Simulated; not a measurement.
## Simulated STM of Pt(110)-(2x1)-Ce surface alloy

What would an STM show on Pt(110)-(2x1)-Ce surface alloy at several biases?

Main program and level: unnamed code; plane-wave DFT, PBE-D3(BJ), built-in PAW, in the first sound run; inputs show where later runs differ.

## Step 1: Starting point

The cell holds 10 atoms: 9 Pt and 1 Ce. Cell: a = 3.920 Å, b = 5.544 Å, c = 23.932 Å, α = 90.0°, β = 90.0°, γ = 90.0°. Vacuum lies along c.

## Step 2: Relaxation

The structure is relaxed first, because levels and dipoles at a surface follow the positions of the outer atoms.

Contents of input.yaml:

```yaml
crystal:
  lattice:
    - [3.92, 0.0, 0.0]
    - [0.0, 5.5437171645, 0.0]
    - [0.0, 0.0, 23.9317171645]
  atoms:
    - { symbol: Pt, position: [0.0, 0.0, 0.3551771877] }
    - { symbol: Pt, position: [0.0, 0.5, 0.3551771877] }
    - { symbol: Pt, position: [0.5, 0.25, 0.4130890075] }
    - { symbol: Pt, position: [0.5, 0.75, 0.4130890075] }
    - { symbol: Pt, position: [0.0, 0.0, 0.4710008273] }
    - { symbol: Pt, position: [0.0, 0.5, 0.4710008273] }
    - { symbol: Pt, position: [0.5, 0.25, 0.528912647] }
    - { symbol: Pt, position: [0.5, 0.75, 0.528912647] }
    - { symbol: Pt, position: [0.0, 0.0, 0.5868244668] }
    - { symbol: Ce, position: [0.0, 0.5, 0.6448228123] }
kpoints:
  mp_grid: { grid: [7, 5, 1] }
hamiltonian:
  xc: pbe
  dispersion: d3bj
scf:
  occupations: { method: fermi_dirac, width: 0.1 }
  convergence: { dr2_threshold: 1.0e-08 }
efield:
  axis: 3
  dipole_correction: true
  ramp_position: 0.97
  ramp_width: 0.06
relax:
  f_tol: 0.015
  max_steps: 90
  constraints: [{ sites: [0, 1, 2, 3] }]
output:
  write_potential: true
  write_density: true
  volumetric_format: npy
```

Run with:

```bash
$ dft run input.yaml --threads 4 --pin off --max-ram 6144MiB --backend cpu --events-out ev --progress --plain --runs-dir out
```

Numbers of over 12 decimals in the logs are rounded to 6 here.

Log:

```text
Engine: dft, aarch64-unknown-linux-gnu
Pseudopotentials: kind: paw
Pseudopotential: Pt, paw, valence charge 18, recommended cutoff 420 eV (normal), Pt.paw
Pseudopotential: Ce, paw, valence charge 12, recommended cutoff 420 eV (normal), Ce.paw
Functional definition: PBE
  parameter kappa = 0.804
  parameter beta = 0.066725
  exchange = pbe_x(kappa = kappa, mu = beta*pi^2/3)
  correlation = pbe_c(beta = beta)
Crystal: 10 atoms, lattice volume = 520.069 Å³
Basis set: ecut = 420 eV, 10225 PW (Γ), exchange–correlation on 54×80×320 points (8 copies of the dense FFT grid, shifted against one another)
Bands: 105, of which v1, the nominal top of the filled ones, is band 87 counted from 1 (86 counted from 0)
Symmetry: 4 space group operations
Space group: Pmm2 (ITA 25), of the structure as read, at distance tolerance 8.0e-5 Å
k-points: 12 of 35
Non-local potential: Pt, projectors of the file, l = 0: 3, l = 1: 2, l = 2: 2, l = 3: 1
Non-local potential: Ce, projectors of the file, l = 0: 3, l = 1: 2, l = 2: 2, l = 3: 3
PAW form: soft (Blöchl's): semilocal exchange-correlation on the pseudo side does not see the compensation charge
PAW one-centre angular grid: Pt, 590 points (default); XC on 64 Gauss nodes
PAW one-centre angular grid: Ce, 590 points (default); XC on 64 Gauss nodes
Initial density: superposition of atomic densities (neutral atoms: chi_scale 0, normalization atom), corrected by the library's trained network
Initial wavefunctions: pseudopotential atomic-orbital guess
Functional: x = pbe(κ = 0.804, μ = 0.219515), c = pbe(β = 0.066725)
SCF iter   1: F=—  HF=-119284.436563 eV  |F-HF|=—  |Δ(HF+E_count)|=         —  Δρ=9.39e-3  dr2=2.72e0  ethr=1.77e-3  p=0.349 e·Å  D=1.21e-1 V/Å  ΔV_dip=-2.91 eV  dr2_dipole=5.65e-1  V_vac-E_F(+/−)=2.17/5.07 eV  ⟨swp⟩=8.2  Hψ=5049  notcnv=0
efield: sawtooth ramp at fractional position 0.9700 (set: `efield.ramp_position`, or a place that a band, a saddle search or an elastic batch's reference lends), width 0.0600; the density the first Hamiltonian is built on has a dipole p = 0.349 e·Å; the dipole correction subtracts the counter field D = 1.21e-1 V/Å, which shifts the + side's vacuum level by -2.91 eV against the − side's; the planar-averaged density in the ramp window peaks in size at 4.4e-6 e/Å³
preconditioner: auto → LDOS  [metal: Δε(μ)=0.023 eV  Ē_g=4.956 eV  σ=0.100 eV  W_gap=0.06  n_scr=110 (ndim 8)  ℏωp=16.3 eV  f_vac=0.589  D(μ)=21.06/eV (n_scr^D=174)  β→1.0]
SCF iter   2: F=—  HF=-119284.436714 eV  |F-HF|=—  |Δ(HF+E_count)|=   1.52e-4  Δρ=1.68e-2  dr2=2.31e0  ethr=1.56e-3  p=0.363 e·Å  D=1.26e-1 V/Å  ΔV_dip=-3.02 eV  dr2_dipole=2.24e-1  V_vac-E_F(+/−)=2.42/5.44 eV  ⟨swp⟩=2.2  Hψ=1539  notcnv=0
SCF iter   3: F=—  HF=-119284.391336 eV  |F-HF|=—  |Δ(HF+E_count)|=   4.54e-2  Δρ=7.13e-3  dr2=5.46e-1  ethr=1.33e-3  p=0.358 e·Å  D=1.25e-1 V/Å  ΔV_dip=-2.98 eV  dr2_dipole=5.12e-2  V_vac-E_F(+/−)=2.40/5.38 eV  ⟨swp⟩=2.1  Hψ=1345  notcnv=0
SCF iter   4: F=—  HF=-119284.395806 eV  |F-HF|=—  |Δ(HF+E_count)|=   4.47e-3  Δρ=4.98e-3  dr2=2.23e-1  ethr=3.14e-4  p=0.355 e·Å  D=1.24e-1 V/Å  ΔV_dip=-2.96 eV  dr2_dipole=6.51e-3  V_vac-E_F(+/−)=2.40/5.36 eV  ⟨swp⟩=1.7  Hψ=1282  notcnv=0
SCF iter   5: F=—  HF=-119284.382998 eV  |F-HF|=—  |Δ(HF+E_count)|=   1.28e-2  Δρ=1.52e-3  dr2=3.81e-2  ethr=1.28e-4  p=0.354 e·Å  D=1.23e-1 V/Å  ΔV_dip=-2.95 eV  dr2_dipole=1.17e-3  V_vac-E_F(+/−)=2.44/5.39 eV  ⟨swp⟩=1.0  Hψ=1260  notcnv=0
SCF iter   6: F=—  HF=-119284.382448 eV  |F-HF|=—  |Δ(HF+E_count)|=   5.50e-4  Δρ=6.81e-4  dr2=5.22e-3  ethr=2.19e-5  p=0.356 e·Å  D=1.24e-1 V/Å  ΔV_dip=-2.96 eV  dr2_dipole=5.82e-4  V_vac-E_F(+/−)=2.45/5.41 eV  ⟨swp⟩=1.6  Hψ=1440  notcnv=0
SCF iter   7: F=—  HF=-119284.382497 eV  |F-HF|=—  |Δ(HF+E_count)|=   4.83e-5  Δρ=3.12e-4  dr2=5.84e-4  ethr=3.00e-6  p=0.356 e·Å  D=1.24e-1 V/Å  ΔV_dip=-2.96 eV  dr2_dipole=4.82e-7  V_vac-E_F(+/−)=2.44/5.41 eV  ⟨swp⟩=1.6  Hψ=1483  notcnv=0
SCF iter   8: F=—  HF=-119284.382466 eV  |F-HF|=—  |Δ(HF+E_count)|=   3.09e-5  Δρ=1.62e-4  dr2=3.15e-4  ethr=3.36e-7  p=0.356 e·Å  D=1.24e-1 V/Å  ΔV_dip=-2.97 eV  dr2_dipole=4.85e-5  V_vac-E_F(+/−)=2.44/5.41 eV  ⟨swp⟩=1.9  Hψ=1527  notcnv=0
SCF iter   9: F=—  HF=-119284.382487 eV  |F-HF|=—  |Δ(HF+E_count)|=   2.13e-5  Δρ=7.45e-5  dr2=9.12e-5  ethr=1.81e-7  p=0.357 e·Å  D=1.24e-1 V/Å  ΔV_dip=-2.97 eV  dr2_dipole=3.26e-6  V_vac-E_F(+/−)=2.44/5.41 eV  ⟨swp⟩=1.7  Hψ=1325  notcnv=0
SCF iter  10: F=—  HF=-119284.382487 eV  |F-HF|=—  |Δ(HF+E_count)|=   2.83e-8  Δρ=2.31e-5  dr2=1.10e-5  ethr=5.24e-8  p=0.357 e·Å  D=1.24e-1 V/Å  ΔV_dip=-2.97 eV  dr2_dipole=4.68e-7  V_vac-E_F(+/−)=2.43/5.41 eV  ⟨swp⟩=1.5  Hψ=1276  notcnv=0
SCF iter  11: F=—  HF=-119284.381710 eV  |F-HF|=—  |Δ(HF+E_count)|=   7.77e-4  Δρ=7.67e-6  dr2=8.96e-7  ethr=6.29e-9  p=0.357 e·Å  D=1.24e-1 V/Å  ΔV_dip=-2.97 eV  dr2_dipole=2.27e-9  V_vac-E_F(+/−)=2.43/5.41 eV  ⟨swp⟩=2.1  Hψ=1906  notcnv=0
SCF iter  12: F=—  HF=-119284.381711 eV  |F-HF|=—  |Δ(HF+E_count)|=   1.96e-7  Δρ=6.87e-6  dr2=4.82e-7  ethr=5.15e-10  p=0.357 e·Å  D=1.24e-1 V/Å  ΔV_dip=-2.97 eV  dr2_dipole=5.75e-8  V_vac-E_F(+/−)=2.43/5.41 eV  ⟨swp⟩=2.2  Hψ=2020  notcnv=0
SCF iter  13: F=—  HF=-119284.381711 eV  |F-HF|=—  |Δ(HF+E_count)|=   9.28e-8  Δρ=5.61e-6  dr2=3.17e-7  ethr=2.77e-10  p=0.357 e·Å  D=1.24e-1 V/Å  ΔV_dip=-2.97 eV  dr2_dipole=6.05e-8  V_vac-E_F(+/−)=2.43/5.41 eV  ⟨swp⟩=1.2  Hψ=1263  notcnv=0
SCF iter  14: F=—  HF=-119284.381711 eV  |F-HF|=—  |Δ(HF+E_count)|=   7.67e-9  Δρ=1.77e-6  dr2=4.17e-8  ethr=1.82e-10  p=0.357 e·Å  D=1.24e-1 V/Å  ΔV_dip=-2.97 eV  dr2_dipole=2.08e-9  V_vac-E_F(+/−)=2.43/5.41 eV  ⟨swp⟩=1.7  Hψ=1330  notcnv=0
SCF iter  15: F=-119284.381711 eV  HF=-119284.381711 eV  |F-HF|=8.13e-9  |Δ(HF+E_count)|=  6.69e-10  Δρ=6.10e-7  dr2=4.18e-9  ethr=5.75e-12  p=0.357 e·Å  D=1.24e-1 V/Å  ΔV_dip=-2.97 eV  dr2_dipole=2.37e-10  V_vac-E_F(+/−)=2.43/5.41 eV  ⟨swp⟩=8.0  Hψ=9717  notcnv=0
SCF 1 converged in 15 iterations: F = -119284.381711 eV  dr2 = 4.18e-9
  greatest PAW one-centre occupation: 1.000 electrons in one spin orbital (limit 2), on the Pt atom at site 4 (counted from 0), in its partial waves of l = 0
relax step   1: F+E_penalty+E_count = -119284.38171072 eV  Δ(F+E_penalty+E_count) = +0.000e0 eV  max|allowed force component| = 2.788e0 eV/Å  Δτ_max = 0.0000 Å  (15 SCF iters, accepted)
Initial density: handed on by an earlier stage of this run
Initial wavefunctions: those handed on with the density
iter 1 solved again at ethr=2.85e-4 eV; its pass at ethr=3.10e-3 eV (dr2=4.96e-1 eV) is discarded
[...]
SCF 3 converged in 14 iterations: F = -119285.876027 eV  dr2 = 3.93e-9
  greatest PAW one-centre occupation: 1.000 electrons in one spin orbital (limit 2), on the Pt atom at site 8 (counted from 0), in its partial waves of l = 0
relax step   3: F+E_penalty+E_count = -119285.87602713 eV  Δ(F+E_penalty+E_count) = -6.568e-1 eV  max|allowed force component| = 2.541e0 eV/Å  Δτ_max = 0.1904 Å  (14 SCF iters, accepted)
[...]
relax step   4: F+E_penalty+E_count = -119286.42784815 eV  Δ(F+E_penalty+E_count) = -5.518e-1 eV  max|allowed force component| = 2.018e0 eV/Å  Δτ_max = 0.1968 Å  (14 SCF iters, accepted)
[...]
relax step   5: F+E_penalty+E_count = -119286.77882617 eV  Δ(F+E_penalty+E_count) = -3.510e-1 eV  max|allowed force component| = 1.092e0 eV/Å  Δτ_max = 0.1977 Å  (13 SCF iters, accepted)
[...]
relax step   6: F+E_penalty+E_count = -119286.88845910 eV  Δ(F+E_penalty+E_count) = -1.096e-1 eV  max|allowed force component| = 3.623e-1 eV/Å  Δτ_max = 0.2000 Å  (13 SCF iters, accepted)
[...]
relax step   7: F+E_penalty+E_count = -119286.90601875 eV  Δ(F+E_penalty+E_count) = -1.756e-2 eV  max|allowed force component| = 1.577e-1 eV/Å  Δτ_max = 0.0529 Å  (11 SCF iters, accepted)
[...]
relax step   8: F+E_penalty+E_count = -119286.90849067 eV  Δ(F+E_penalty+E_count) = -2.472e-3 eV  max|allowed force component| = 1.850e-2 eV/Å  Δτ_max = 0.0127 Å  (9 SCF iters, accepted)
SCF iter   1: F=—  HF=-119286.909368 eV  |F-HF|=—  |Δ(HF+E_count)|=         —  Δρ=8.19e-5  dr2=2.65e-5  ethr=2.25e-7  p=0.327 e·Å  D=1.14e-1 V/Å  ΔV_dip=-2.72 eV  dr2_dipole=3.13e-6  V_vac-E_F(+/−)=2.69/5.41 eV  ⟨swp⟩=2.0  Hψ=2173  notcnv=0
efield: sawtooth ramp at fractional position 0.9700 (set: `efield.ramp_position`, or a place that a band, a saddle search or an elastic batch's reference lends), width 0.0600; the density the first Hamiltonian is built on has a dipole p = 0.327 e·Å; the dipole correction subtracts the counter field D = 1.14e-1 V/Å, which shifts the + side's vacuum level by -2.72 eV against the − side's; the planar-averaged density in the ramp window peaks in size at 2.1e-7 e/Å³
preconditioner: auto → LDOS  [metal: Δε(μ)=0.013 eV  Ē_g=5.378 eV  σ=0.100 eV  W_gap=0.03  n_scr=110 (ndim 8)  ℏωp=16.3 eV  f_vac=0.624  D(μ)=16.37/eV (n_scr^D=132)  β→1.0]
SCF iter   2: F=—  HF=-119286.909296 eV  |F-HF|=—  |Δ(HF+E_count)|=   7.19e-5  Δρ=2.75e-5  dr2=6.17e-6  ethr=1.52e-8  p=0.327 e·Å  D=1.14e-1 V/Å  ΔV_dip=-2.72 eV  dr2_dipole=4.99e-7  V_vac-E_F(+/−)=2.69/5.41 eV  ⟨swp⟩=2.0  Hψ=2211  notcnv=0
SCF iter   3: F=—  HF=-119286.908512 eV  |F-HF|=—  |Δ(HF+E_count)|=   7.84e-4  Δρ=1.64e-5  dr2=3.35e-6  ethr=3.54e-9  p=0.327 e·Å  D=1.14e-1 V/Å  ΔV_dip=-2.72 eV  dr2_dipole=8.82e-8  V_vac-E_F(+/−)=2.69/5.41 eV  ⟨swp⟩=2.0  Hψ=2079  notcnv=0
SCF iter   4: F=—  HF=-119286.908511 eV  |F-HF|=—  |Δ(HF+E_count)|=   1.81e-7  Δρ=6.33e-6  dr2=4.49e-7  ethr=1.92e-9  p=0.327 e·Å  D=1.14e-1 V/Å  ΔV_dip=-2.72 eV  dr2_dipole=6.82e-8  V_vac-E_F(+/−)=2.69/5.41 eV  ⟨swp⟩=2.0  Hψ=1678  notcnv=0
SCF iter   5: F=—  HF=-119286.908511 eV  |F-HF|=—  |Δ(HF+E_count)|=   2.10e-8  Δρ=2.64e-6  dr2=1.27e-7  ethr=2.58e-10  p=0.327 e·Å  D=1.14e-1 V/Å  ΔV_dip=-2.72 eV  dr2_dipole=1.37e-8  V_vac-E_F(+/−)=2.69/5.41 eV  ⟨swp⟩=2.0  Hψ=1943  notcnv=0
SCF iter   6: F=-119286.908511 eV  HF=-119286.908511 eV  |F-HF|=3.86e-9  |Δ(HF+E_count)|=   2.71e-8  Δρ=8.38e-7  dr2=7.71e-9  ethr=5.75e-12  p=0.327 e·Å  D=1.14e-1 V/Å  ΔV_dip=-2.72 eV  dr2_dipole=1.67e-11  V_vac-E_F(+/−)=2.69/5.41 eV  ⟨swp⟩=8.5  Hψ=10164  notcnv=0
SCF 9 converged in 6 iterations: F = -119286.908511 eV  dr2 = 7.71e-9
relax step   9: F+E_penalty+E_count = -119286.90851142 eV  Δ(F+E_penalty+E_count) = -2.075e-5 eV  max|allowed force component| = 2.916e-3 eV/Å  Δτ_max = 0.0020 Å  (6 SCF iters, accepted)
NSCF: frozen V_eff on 12 k-points
the band table was solved once a step of the walk had ended and its energy, with any forces and stress, was formed, with the checks that follow a solve (5347 applications of the Hamiltonian). They found nothing against the state; the energy, forces and stress were not computed again (output.eigenvalues in the input reference)
WARN: The output density's exchange-correlation potential varies sharply where the density is thin. Do not read a vacuum level from v_tot or v_xc, or from such a field of the output density. On a cell that repeats whose density bears no net charge and no dipole along the vacuum's axis use v_es (v_loc + v_h of the components); under efield.dipole_correction with no amplitude use v_es + v_field, which holds any externa [...]
SCF converged after 6 iterations
Free energy (F): -119286.908511 eV
Harris-Foulkes:  -119286.908511 eV  (|F-HF|=3.86e-9)
Internal energy: -119286.358081 eV  (E = F + TS)
E sigma→0 (E₀):  -119286.633296 eV
Entropy (-TS):   -0.550430 eV (-55.043 meV/atom)
Fermi energy:    4.162123 eV
Dipole field:    D = 0.113723 V/Å  (p = 0.326851 e·Å, saw-weighted, corrected)
Work function:   Φ+ = 2.6920 eV   Φ− = 5.4136 eV
Levels:          The Fermi level and band energies are counted from a zero that moves with the ramp; work functions are not
--- Per-component energies (eV) ---
  E_band       = -4342.400392
  E_kinetic    = 6111.475436
  E_local      = -266796.943080  (includes V_loc(G=0)·N_el)
  E_nonlocal   = 1758.831104
  E_hartree    = 130051.772157
  E_xc         = -2576.347434
  E_vxc        = -2968.848225  (∫ρ·V_xc dr)
  E_paw        = -90566.129398  (= ΣΔE_a)
  E_vpaw       = -2564.865087  (= ΣTr[D̂ρ^β])
  E_aug_tail   = 0.001784  (compensation charges beyond the density's cutoff)
  E_efield     = 0.018585  (sawtooth field / dipole correction)
  E_vefield    = 14.389386  (∫n·V_field dr)
  E_ewald      = 102736.091020
  E_disp       = -5.128257  (pairwise vdW)
  E_smearing   = -0.550430  (= −TS)
  E_closure    = 0.000000  (closes the sum)
  Σ components = -119286.908511   (vs F -119286.908511, Δ=0.00e0)
--- Forces (eV/Å), atoms counted from 1 ---
  atom   1  Pt     0.00000000     0.00000000     0.42488705
  atom   2  Pt     0.00000000     0.00000000     0.72871518
  atom   3  Pt     0.00000000     0.23344636    -0.57656598
  atom   4  Pt     0.00000000    -0.23344636    -0.57656598
  atom   5  Pt     0.00000000    -0.00000000    -0.00038143
  atom   6  Pt     0.00000000    -0.00000000    -0.00291618
  atom   7  Pt     0.00000000    -0.00058329     0.00152434
  atom   8  Pt     0.00000000     0.00058329     0.00152434
  atom   9  Pt     0.00000000    -0.00000000    -0.00029247
  atom  10  Ce     0.00000000     0.00000000     0.00008770
  max |Σ_I F_I| component: 1.66e-5 eV/Å
--- Band table (eV; the first three rows and the last of 12) ---
  k-point 0: bands = [... 83 lower, 3.8669, 3.8753, 4.1509, 4.4011, 4.4165, 4.5454, 4.5714, 4.5928, ... 14 higher]
  k-point 1: bands = [... 83 lower, 3.9786, 3.9789, 4.0810, 4.0877, 4.2271, 4.4128, 4.4778, 4.5379, ... 14 higher]
  k-point 2: bands = [... 83 lower, 3.5142, 3.7177, 3.7374, 4.1133, 4.1254, 4.3422, 4.4254, 4.4978, ... 14 higher]
  k-point 11: bands = [... 83 lower, 3.3631, 3.4229, 3.7903, 3.8890, 4.0913, 4.5178, 4.5497, 4.5859, ... 14 higher]
--- Relaxed structure (9 steps of the walk, 9 accepted, 0 SCFs on fresh bases) ---
  F+E_penalty+E_count = -119286.90851142 eV   max|allowed force component| = 2.916e-3 eV/Å
  atoms:
    - { symbol: Pt, position: [0.0, 0.0, 0.355177] }
    - { symbol: Pt, position: [0.0, 0.500000, 0.355177] }
    - { symbol: Pt, position: [0.5, 0.250000, 0.413089] }
    - { symbol: Pt, position: [0.5, 0.750000, 0.413089] }
    - { symbol: Pt, position: [0.0, -3.25005203912028e-19, 0.469645] }
    - { symbol: Pt, position: [0.0, 0.500000, 0.475291] }
    - { symbol: Pt, position: [0.5, 0.254692, 0.536677] }
    - { symbol: Pt, position: [0.5, 0.745308, 0.536677] }
    - { symbol: Pt, position: [0.0, -6.59973663765791e-19, 0.584070] }
    - { symbol: Ce, position: [0.0, 0.500000, 0.602208] }
```

Wall time 2.7 min (4 threads of Arm Neoverse V2, shared host); peak memory 1.6 GiB.

This run has no spin polarisation, although Ce can carry a moment.

The steps of the relaxation:

```
step  energy less that of the first step (eV)  largest force component (eV/Å)
   1                                   0.0000                          2.7880
   2                                  -0.8375                          2.7550
   3                                  -1.4943                          2.5415
   4                                  -2.0461                          2.0176
   5                                  -2.3971                          1.0920
   6                                  -2.5067                          0.3623
   7                                  -2.5243                          0.1577
   8                                  -2.5268                          0.0185
   9                                  -2.5268                          0.0029
```

The run keeps the 4 symmetry operations that it works with, so distortions that break them were not tested.

The atoms that moved most (Å):

| atom | dx | dy | dz | length |
| --- | --- | --- | --- | --- |
| Ce10 | 0.000 | 0.000 | -1.020 | 1.020 |
| Pt8 | 0.000 | -0.026 | 0.186 | 0.188 |
| Pt7 | 0.000 | 0.026 | 0.186 | 0.188 |
| Pt6 | 0.000 | 0.000 | 0.103 | 0.103 |
| Pt9 | 0.000 | 0.000 | -0.066 | 0.066 |
| Pt5 | 0.000 | 0.000 | -0.032 | 0.032 |

Numbers from this step:

* energy at zero smearing: -119286.6333 eV
* work function, upper face: 2.692 eV
* work function, lower face: 5.414 eV
* dipole along the normal: 0.3269 e·Å
* step between the vacuum levels: -2.722 eV

The relaxation took 9 steps and lowered the energy by 2.5 eV; the largest force on the free atoms ends at 0.0029 eV/Å.

The work function of the upper face is 2.69 eV.

[end of part 1 of 3]

[Logs are printed without paths, hosts, clocks, repeated set-up lines and the standing remarks that a program may print on its own settings, such as how far it seeks lower states.]

[Hosts, paths, dates, database ids (printed as entryN), source tags and the programs' standing remarks are cut or masked in the printed files.]
